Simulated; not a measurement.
# Is Ag-Al-Ag stack of (100) layers a stable metal?, part 2 of 3

The plan: relax Ag-Al-Ag stack of (100) layers, check its phonons, and, if the lattice is stable, compute its Eliashberg function and ρ(T).

DFT PBEsol, scalar-relativistic, plane waves, PAW; PAW set soft_1.

So far: Starting point; Rough relaxation; Relaxing cell and atoms.

## 4. Relaxing tightly for phonons

No force is left; the cell is relaxed once more with another smearing and tight thresholds.

input.yaml

```yaml
crystal:
  lattice:
    - [2.8546879618, 0.0, 0.0]
    - [0.0, 2.8546879618, 0.0]
    - [0.0, 0.0, 31.9000003]
  atoms:
    - { symbol: Ag, position: [0.0, 0.0, 0.1796597214] }
    - { symbol: Al, position: [0.5, 0.5, 0.2358934147] }
    - { symbol: Ag, position: [0.0, 0.0, 0.292127108] }
  periodic: [true, true, false]
kpoints:
  mp_grid: { grid: [10, 10, 1] }
hamiltonian:
  xc: pbesol
  pseudopotentials: { kind: paw, paw: { folder: soft_1 }, xc_functional: pbe }
scf:
  occupations: { method: methfessel_paxton, width: 0.2 }
output:
  forces: true
  stress: true
  eigenvalues: true
relax:
  adjacent_minimum: "off"
  f_tol: 0.001
  max_steps: 60
  cell: { stress_2d_tol: 0.002 }
```

Command:

```bash
> dft run input.yaml --threads 4 --pin off --max-ram 12288MiB --backend cpu --events-out ev --progress --plain --runs-dir out
```

Numbers of over 12 decimals in the logs are rounded to 6 here.

Output:

```text
[the first part of the log is left out]
  E_vpaw       = -1002.151085  (= ΣTr[D̂ρ^β])
  E_aug_tail   = 0.000705  (compensation charges beyond the density's cutoff)
  E_ewald      = 50554.818463
  E_core_change = 0.664619  (= ΣΔE_core)
  E_smearing   = -0.003475  (= −TS)
  E_closure    = 0.000000  (closes the sum)
  Σ components = -15568.358393   (vs F -15568.358393, Δ=0.00e0)
--- Forces (eV/Å), atoms counted from 1 ---
  atom   1  Ag     0.00000000     0.00000000    -0.00009590
  atom   2  Al    -0.00000000     0.00000000     0.00000000
[...]
0.000000       0.000000       0.000000
  P = ½ c Tr σ = 0.0009 N/m
--- Band table (eV; the first three rows and the last of 21) ---
[...]
° read free of the cell's end (the report's vacuum.weakly_bound_levels)
--- Relaxed structure (3 steps of the walk, 3 accepted, 1 SCFs on fresh bases) ---
[...]
cell:  # Å, volume = 259.8665 Å³
    - [2.854170, 0, 0.0]
    - [0, 2.854170, 0.0]
    - [0.0, 0.0, 31.9000003]
  atoms:
    - { symbol: Ag, position: [0, 0, 0.179633] }
    - { symbol: Al, position: [0.5, 0.5, 0.235893] }
    - { symbol: Ag, position: [0, 0, 0.292154] }
```

Wall time 13 s (4 threads of Arm Neoverse V1, shared host); peak memory 0.56 GiB.

Little changed from the start: no atom moved by 0.005 Å and no cell edge by 0.1 %.

## 5. Phonons by linear response: q 2×2×1, k 6×6×1

Couplings are defined for a stable lattice alone, so phonons come first.

input.yaml, the sections that differ from step 4:

```yaml
crystal:
  lattice:
    - [2.8541696863, 0.0, 0.0]
    - [0.0, 2.8541696863, 0.0]
    - [0.0, 0.0, 31.9000003]
  atoms:
    - { symbol: Ag, position: [0.0, 0.0, 0.1796330384] }
    - { symbol: Al, position: [0.5, 0.5, 0.2358934147] }
    - { symbol: Ag, position: [0.0, 0.0, 0.292153791] }
  periodic: [true, true, false]
kpoints:
  mp_grid: { grid: [6, 6, 1] }
output:
  eigenvalues: true
phonons:
  method: dfpt
  qmesh: [2, 2, 1]
  temperatures: { t_max: 1000, t_step: 50 }
  qpath:
    path: [[0.0, 0.0, 0.0], [0.0, 0.5, 0.0], [0.5, 0.5, 0.0], [0.0, 0.0, 0.0]]
    npoints: 10
# hamiltonian, scf: as in step 4
# relax: removed
```

Output:

```text
Warning: crystal.symmetry: narrowed to the stabiliser of the run's FFT grids — unitary ops 16 → 8. A phonons.method: dfpt run fills in the rows of the dynamical matrix that it does not solve by its symmetry operations, which is exact only for operations that map its FFT grids onto themselves: filled in by any other, the frequencies could depend on the order in which like atoms are typed, or, by more than the grids' own error, on where the crystal sits among the grids' points. Excluded: 8 operations. The run can therefore solve more perturbations, solve them on more k-points, or both, and cost more. [rest of the remark cut]
[...]
Crystal: 3 atoms, lattice volume = 259.866 Å³
Basis set: ecut = 420 eV, 5087 PW (Γ), exchange–correlation on 40×40×432 points (8 copies of the dense FFT grid, shifted against one another)
Bands: 25, of which v1, the nominal top of the filled ones, is band 21 counted from 1 (20 counted from 0)
Symmetry: 16 space group operations
k-points: 10 of 36 (irreducible under 8 space group operations)
[...]
SCF iter   1: F=—  HF=-15569.925578 eV  |F-HF|=—  |Δ(HF+E_count)|=         —  Δρ=4.12e-2  dr2=7.68e0  ethr=3.10e-3  ⟨swp⟩=13.0  Hψ=1890  notcnv=0
[...]
SCF iter  11: F=-15568.340292 eV  HF=-15568.340292 eV  |F-HF|=2.18e-10  |Δ(HF+E_count)|=   3.34e-9  S|Δr|=    0.00e0  Δρ=5.81e-8  dr2=7.03e-12  ethr=1.00e-12  ⟨swp⟩=14.8  Hψ=2310  notcnv=0
SCF 1 converged in 11 iterations: F = -15568.340292 eV  dr2 = 7.03e-12
[...]
phonons: the bands overlap, so this run is a metal and interpolates without the dipole-dipole term. If the crystal is really an insulator or semiconductor, its LO-TO splitting is missing
NSCF: frozen V_eff on 10 k-points
WARN: eigensolver did not converge (k=2): 1 band(s) unlocked after 2 eigensolves, warm-restarted (20 sweeps on the last) at ethr=1.81e-12 eV (storage-precision floor; scheduled 1.00e-12 eV) (lowest unlocked band 24, counted from 0; max residual 7.70e-5 eV among the unlocked bands, 7.70e-5 eV over every band; other slots of this pass that fall short are told together in one closing line; warning suppressed until the next SCF loop or pass starts)
WARN: eigensolver did not converge in 3 slots of this pass, the one above among them; of largest residual over every band (k=2): 1 band(s) unlocked (lowest unlocked band 24, counted from 0; max residual 7.70e-5 eV among the unlocked bands, 7.70e-5 eV over every band); of lowest unlocked band (k=2): band 24
[...]
DFPT response loops at q = (0, 0, 0) (fractional): preconditioner auto → none (partly filled bands, converged f_vac=0.759); β = 0.50; Broyden in place of MSR1
[...]
SCF converged after 11 iterations
Stability not checked: this state was not tested for a lower state beside it, because cold or Methfessel-Paxton smearing, or corrected tetrahedra, fill the levels in a way that the test cannot read (fill_not_monotonic; see scf.lower_state_search)
Free energy (F): -15568.340292 eV
[...]
Internal energy: -15568.341132 eV  (E = F + TS)
E sigma→0 (E₀):  -15568.340502 eV
Entropy (-TS):   0.000840 eV (0.280 meV/atom)
Fermi energy:    -4.740701 eV
Step filling:    the computed levels leave a gap of 0.0000 eV = 0.0 smearing widths at the electron count; against every level under it full and every level over it empty, smearing changes F+E_penalty+E_count by +0.226 meV and its σ→0 estimate by +0.016 meV
[...]
--- Band table (eV; the first three rows and the last of 10) ---
  k-point 0: bands = [... 17 lower, -8.9022, -8.5418, -8.5312, -6.1503, -3.9038, -0.3246 (-0.3335°), -0.0519, 0.6859]
  k-point 1: bands = [... 17 lower, -8.7581, -8.7452, -8.7002, -5.5486, -3.1327, -0.8545 (-0.8545°), 0.1521, 0.4734]
  k-point 2: bands = [... 17 lower, -9.0322, -8.9212, -7.7847, -4.9392, -3.4600, -1.3046, -0.5191, 1.4734]
  k-point 9: bands = [... 17 lower, -7.8636, -4.7569, -4.7569, -2.7586, -2.6946, -1.3347, -1.3347, 1.2932]
  ° read free of the cell's end (the report's vacuum.weakly_bound_levels)
--- Phonons (Γ-DFPT): 6 representative perturbations + reference (Σ response iterations 22) ---
  ASR residual: 1.177e-4 → 0.000e0 eV/Å²; symmetrization residual: 5.421e-6 eV/Å²
  The last average, over the group as it would stand without the narrowing to the FFT grids, took up to 8.262e-8 eV/Å² of the zone centre's force constants
  ASR residual per site (eV/Å²): 1.16e-4 2.51e-6 1.18e-4
  Γ frequencies (cm⁻¹): 0.00 0.00 0.00 65.17 65.17 98.30 197.95 197.95 272.97
--- Phonons (arbitrary-q DFPT): 3 irreducible q on the 2×2×1 mesh ---
  q = [0.0000, 0.0000, 0.0000] (star 1, of the zone-centre solve; hermiticity 1.65e-6, symmetrization 7.34e-12, taken by the last average 1.26e-8): -0.00 -0.00 -0.00 65.17 65.17 98.30 197.95 197.95 272.97
  q = [0.0000, -0.5000, 0.0000] (star 2, 9 solved perturbations on 16 of 36 k-point pairs; hermiticity 2.42e-7, symmetrization 2.20e-8, taken by the last average 6.51e-7): 64.49 66.43 72.94 85.04 104.79 144.35 189.45 242.06 342.22
  q = [-0.5000, -0.5000, 0.0000] (star 1, 6 solved perturbations in 78 linear systems a pass and spin channel, the states on 16 of 36 k-point pairs; hermiticity 1.02e-7, symmetrization 2.40e-9, taken by the last average 4.23e-8): 80.25 98.20 132.59 132.59 143.06 143.06 198.81 318.39 318.39
  sum rule: each row above includes the acoustic sum rule's correction from the zone centre's row sums; it moved no ω² by more than (0.54 cm⁻¹)²
  mesh force constants: q→R imaginary residual 1.38e-17; ASR residual 1.177e-4 → 0.000e0 eV/Å²; symmetrization residual 2.220e-15 eV/Å²
  interpolated dispersion: 31 rows × 9 modes
  density of states and harmonic sums: on the 22×22×1 q-mesh, interpolated from the force constants of a 2×2×1 supercell (no non-analytic term)
  largest difference from the sums on the solved wave vectors: F 1.31e-1 eV, S 1.82e-4 and C_V 5.06e-5 eV/K
  zero-point energy: 0.081066 eV/cell   skipped modes (ω ≤ 0): 16, of them read as no rigid motion or as one in doubt: 13 (1.570e-1 modes/cell left out, lowest -22.15 cm⁻¹)   left out of the sums: 1.81e-2 of the cell's modes: C_V's classical limit lies that fraction below 3 k_B per atom; for a crystal, a wire or a layer, F and S can be off by more, and a phonons.interpolated_qmesh denser along its periods is the remedy for the sampling
```

Wall time 63 s (4 threads); peak memory 0.81 GiB.

This step gave:

```yaml
share_of_imaginary_modes_in_the_plain_interpolation_between_solved_wavevectors: 0.0148
highest_frequency_solved_or_plainly_interpolated: 342.2 cm⁻¹
```

Solved on the 2×2×1 mesh alone; all other wavevectors are interpolated. Phonon branches along the path, in cm⁻¹:

```
  point  branch 1  branch 2  branch 3  branch 4  branch 5  branch 6  branch 7  branch 8  branch 9
      Γ         0         0         0        65        65        98       198       198       273
halfway        28        45        66        74       108       110       194       256       280
      X        64        66        73        85       105       144       189       242       342
halfway        81        83       109       112       120       135       225       264       330
      M        80        98       133       133       143       143       199       318       318
halfway        49        77        96       102       112       114       240       271       273
      Γ         0         0         0        65        65        98       198       198       273
```

The phonon branches as a text plot (rows in cm⁻¹):

```
    335 |            *************
    319 |           *             ***********
    304 |         **                ***      *****
    289 |                         **              **
    274 |****   **                                  ***    ******
    259 |    *****               *                     ****
    243 |         ************ **                   *****
    228 |    **               ****                **     **
    213 |  **               **    ****       *****         ***
    198 |**************   **          *******                 ***
    183 |              ***
    167 |
    152 |
    137 |           ******************************
    122 |         **           ********      *******
    107 |      *******************                *******
     91 |******          ******   ****************  *************
     76 | ***  ******************************************  *****
     61 |*********************                    **     **   ***
     46 |  **   ****                                ***    ***
     31 |    *****                                     **     **
     15 | ***  *                                              **
      0 |*                                                      *
    -15 | *****                                          *******
         Γ               X               M                      Γ
```

Lowest modes at the softest wavevector of the mesh. Modes at q = (0.500, 0.000, 0.000), with each element's share of the kinetic energy:

```
mode  frequency (cm⁻¹)  Ag %  Al %
   1              64.5   100     0
   2              66.4   100     0
   3              72.9    96     4
   4              85.0   100     0
   5             104.8    76    24
   6             144.4   100     0
```

Displacements in mode 1 (64.5 cm⁻¹), the largest set to 1, in the home cell:
```
Ag1 0.00 1.00 0.00
Al2 0.00 0.00 0.00
Ag3 0.00 1.00 0.00
```

Displacements in mode 2 (66.4 cm⁻¹), the largest set to 1, in the home cell:
```
Ag1  0.00  1.00  0.00
Al2  0.00  0.00  0.00
Ag3  0.00 -1.00  0.00
```

The modes has structure finer than the step of the table below, so its rows give means over 20 cm⁻¹, whole bins alone (the curve runs from -32.6 to 362 cm⁻¹). Peaks (cm⁻¹: height): Ag 76.5: 0.111, 111.2: 0.0698, 131.0: 0.0621; Al 74.0: 0.00502, 198.0: 0.0247, 215.4: 0.0222, 237.7: 0.0313, 287.3: 0.0135, 304.6: 0.0183, 319.5: 0.0233.

Phonopy on the run's constants, 19x19x1 mesh, Gaussian sigma 2.8 cm⁻¹. Table of modes by wavenumber; means over each step; values in 1/cm⁻¹/cell:

```
wavenumber (cm⁻¹)       Ag       Al
              -20  0.00557   7.3e-4
                0  0.00140   1.8e-4
               20  0.00652   8.4e-4
               40   0.0127  0.00145
               60   0.0387  0.00194
               80   0.0854  0.00255
              100   0.0512  0.00142
              120   0.0552  0.00314
              140   0.0300  0.00103
              160   4.3e-5   2.3e-7
              180   2.6e-5  0.00118
              200  0.00135   0.0189
              220  0.00243   0.0189
              240  0.00484   0.0276
              260  0.00220   0.0202
              280   7.6e-4   0.0119
              300   5.8e-4   0.0122
              320   7.5e-4   0.0179
              340   3.5e-4  0.00809
```

No LO-TO term; unit eigenvectors of the mass-weighted matrix. Modes at Γ, with each element's share of the kinetic energy:

```
mode  frequency (cm⁻¹)  symmetry  Ag %  Al %
   1               0.0   unnamed    89    11
   2               0.0   unnamed    89    11
   3               0.0   unnamed    89    11
   4              65.2        Eg   100     0
   5              65.2        Eg   100     0
   6              98.3       A1g   100     0
   7             197.9        Eu    11    89
   8             197.9        Eu    11    89
   9             273.0       A2u    11    89
```

Displacements in mode 4 (65.2 cm⁻¹), the largest set to 1:
```
Ag1 -1.00  0.00  0.00
Al2  0.00  0.00  0.00
Ag3  1.00  0.00  0.00
```

Displacements in mode 9 (273.0 cm⁻¹), the largest set to 1:
```
Ag1  0.00  0.00 -0.13
Al2  0.00  0.00  1.00
Ag3  0.00  0.00 -0.13
```

Among the solved wavevectors the lowest mode, translations apart, is 64.5 cm⁻¹, so these are real on this k mesh.

## 6. Resistivity: q 2×2×1, k 6×6×1, scattering 8×8×1

A first run on coarse meshes.

input.yaml: that of step 5 with these lines changed.

```diff
@@ -26 +26,6 @@
     npoints: 10
+  electrical_resistivity:
+    mesh: [8, 8, 1]
+    temperatures: [20.0, 50.0, 77.0, 100.0, 150.0, 200.0, 300.0, 400.0, 600.0, 800.0]
+  superconductivity: { mesh: [8, 8, 1], eliashberg_equations: false }
+  electron_occupations: "off"
```

Output:

```text
[the first part of the log is left out]
  E_xc         = -353.024885
  E_vxc        = -430.425795  (∫ρ·V_xc dr)
  E_paw        = -8231.217273  (= ΣΔE_a)
  E_vpaw       = -1001.429050  (= ΣTr[D̂ρ^β])
  E_aug_tail   = 0.000705  (compensation charges beyond the density's cutoff)
  E_ewald      = 50554.818458
  E_core_change = 0.664619  (= ΣΔE_core)
  E_smearing   = 0.000840  (= −TS)
  E_closure    = 0.000000  (closes the sum)
  Σ components = -15568.340292   (vs F -15568.340292, Δ=0.00e0)
--- Band table (eV; the first three rows and the last of 10) ---
  k-point 0: bands = ["-97.1534", "-97.1533", "-60.6421", "-60.6389", "-60.5869", "-60.5869", "-60.5867", "-60.5867", "-14.5423", "-11.5000", "-10.9468", "-10.8788", "-10.7691", "-9.1754", "-9.1754", "-9.0275", "-9.0275", "-8.9022", "-8.5418", "-8.5312", "-6.1503", "-3.9038", "-0.3246 (-0.3335°)", "-0.0519", "0.6859"]
  k-point 1: bands = ["-97.1516", "-97.1516", "-60.6399", "-60.6367", "-60.6119", "-60.6117", "-60.5850", "-60.5848", "-14.0945", "-11.1095", "-10.8148", "-10.5341", "-10.4367", "-9.4911", "-9.4290", "-9.1401", "-8.9977", "-8.7581", "-8.7452", "-8.7002", "-5.5486", "-3.1327", "-0.8545 (-0.8545°)", "0.1521", "0.4734"]
  k-point 2: bands = ["-97.1482", "-97.1481", "-60.6618", "-60.6615", "-60.6353", "-60.6323", "-60.5811", "-60.5809", "-12.9511", "-10.7674", "-10.7405", "-10.3037", "-10.2166", "-9.2009", "-9.1876", "-9.1589", "-9.0395", "-9.0322", "-8.9212", "-7.7847", "-4.9392", "-3.4600", "-1.3046", "-0.5191", "1.4734"]
  k-point 9: bands = ["-97.1397", "-97.1396", "-60.6770", "-60.6770", "-60.6768", "-60.6768", "-60.6244", "-60.6215", "-11.3273", "-11.0900", "-10.7282", "-10.7282", "-10.0475", "-10.0475", "-9.5686", "-8.8241", "-7.8664", "-7.8636", "-4.7569", "-4.7569", "-2.7586", "-2.6946", "-1.3347", "-1.3347", "1.2932"]
  ° read free of the cell's end (the report's vacuum.weakly_bound_levels)
--- Phonons (Γ-DFPT): 6 representative perturbations + reference (Σ response iterations 26) ---
  ASR residual: 1.064e-4 → 0.000e0 eV/Å²; symmetrization residual: 4.105e-7 eV/Å²
  The last average, over the group as it would stand without the narrowing to the FFT grids, took up to 4.814e-8 eV/Å² of the zone centre's force constants
  ASR residual per site (eV/Å²): 1.06e-4 7.93e-6 1.06e-4
  Γ frequencies (cm⁻¹): 0.00 0.00 0.00 65.17 65.17 98.30 197.95 197.95 272.98
--- Phonons (arbitrary-q DFPT): 3 irreducible q on the 2×2×1 mesh ---
  q = [0.0000, 0.0000, 0.0000] (star 1, of the zone-centre solve; hermiticity 1.25e-7, symmetrization 7.34e-12, taken by the last average 7.33e-9): -0.00 -0.00 0.00 65.17 65.17 98.30 197.95 197.95 272.98
  q = [0.0000, -0.5000, 0.0000] (star 2, 9 solved perturbations on 16 of 36 k-point pairs; hermiticity 5.33e-9, symmetrization 8.93e-10, taken by the last average 9.19e-9): 64.49 66.43 72.94 85.04 104.79 144.35 189.45 242.06 342.22
  q = [-0.5000, -0.5000, 0.0000] (star 1, 6 solved perturbations in 78 linear systems a pass and spin channel, the states on 16 of 36 k-point pairs; hermiticity 4.50e-8, symmetrization 2.41e-10, taken by the last average 3.06e-9): 80.25 98.20 132.59 132.59 143.06 143.06 198.81 318.39 318.39
  sum rule: each row above includes the acoustic sum rule's correction from the zone centre's row sums; it moved no ω² by more than (0.52 cm⁻¹)²
  mesh force constants: q→R imaginary residual 1.38e-17; ASR residual 1.064e-4 → 0.000e0 eV/Å²; symmetrization residual 2.220e-15 eV/Å²
  interpolated dispersion: 31 rows × 9 modes
  density of states and harmonic sums: on the 22×22×1 q-mesh, interpolated from the force constants of a 2×2×1 supercell (no non-analytic term)
  largest difference from the sums on the solved wave vectors: F 1.31e-1 eV, S 1.82e-4 and C_V 5.06e-5 eV/K
  zero-point energy: 0.081066 eV/cell   skipped modes (ω ≤ 0): 16, of them read as no rigid motion or as one in doubt: 13 (1.570e-1 modes/cell left out, lowest -22.15 cm⁻¹)   left out of the sums: 1.81e-2 of the cell's modes: C_V's classical limit lies that fraction below 3 k_B per atom; for a crystal, a wire or a layer, F and S can be off by more, and a phonons.interpolated_qmesh denser along its periods is the remedy for the sampling
Error: electrical resistivity: the mode of lowest frequency at the wavevector [0.1250, 0.1250, 0.0000] is imaginary, -21.55 cm⁻¹ (written negative): every mode at the wavevectors of the force constants' own supercell is real, and this one is interpolated between them; take force constants of more repeats (phonons.supercell, under dfpt phonons.qmesh), or, with a block electrical_resistivity or superconductivity, name a file of force constants under which the crystal is stable (phonons.electron_phonon_force_constants)
The harmonic force constants that this run solved are whole in <dir>
```

Elapsed: 65 s, on 4 threads; peak memory 0.88 GiB.

The run ended with an error.

The program's message: “electrical resistivity: the mode of lowest frequency at the wavevector [0.1250, 0.1250, 0.0000] is imaginary, -21.55 cm⁻¹ (written negative): every mode at the wavevectors of the force constants' own …”

The run stops because a mode is imaginary on the scattering mesh, where no scattering rate is defined; denser k meshes, other smearings and, between solved wavevectors, finer q meshes show whether the instability is real.

(Part 2 of 3 ends here.)

[Logs are printed without paths, hosts, clocks, repeated set-up lines and the standing remarks that a program may print on its own settings, such as how far it seeks lower states.]

[Hosts, paths, dates, database ids (printed as entryN), source tags and the programs' standing remarks are cut or masked in the printed files.]
